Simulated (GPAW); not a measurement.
Computed results, one entry a study.

```
! title: Screening of a field by CO/Mo(100)
! method: GPAW, PAW setups; slab in vacuum (and 2 further levels or steps)
! program: GPAW 26.7.0
! settings of one run: mode pw, cutoff 500 eV, PBE, k mesh (10, 10), fermi-dirac smearing, smearing width 0.1 eV, nbands 160, dipole on, probe 6.8 Å
! cost: 10 runs, 4.6 h in all on 1 thread of Arm Neoverse V1, shared host (the runs of this entry)
! notes: This run has no spin polarisation, although Mo can carry a moment. The in-plane lattice was kept as typed, which isn’t the functional’s own and leaves some strain; spin-orbit coupling and temperature are left out.
! work function, upper and lower face: 6.180 and 3.988 eV
! dipole along the normal: -0.121 e Å
! induced dipole per field: 0.629 e Å per V/Å
! out-of-plane polarisability per area, α/(ε0 A): 11.5 Å
CELL_PARAMETERS angstrom
3.15000 0.00000 0.00000
0.00000 3.15000 0.00000
0.00000 0.00000 27.13612
ATOMIC_POSITIONS crystal
Mo 0.00000 0.00000 0.33166
Mo 0.50000 0.50000 0.38970
Mo 0.00000 0.00000 0.44774
Mo 0.50000 0.50000 0.50658
Mo 0.00000 0.00000 0.56246
C 0.50000 0.00000 0.62181
O 0.50000 0.00000 0.66494
```

[Logs are printed without paths, hosts, clocks, repeated set-up lines and the standing remarks that a program may print on its own settings, such as how far it seeks lower states.]

[Hosts, paths, dates, database ids (printed as entryN), source tags and the programs' standing remarks are cut or masked in the printed files.]
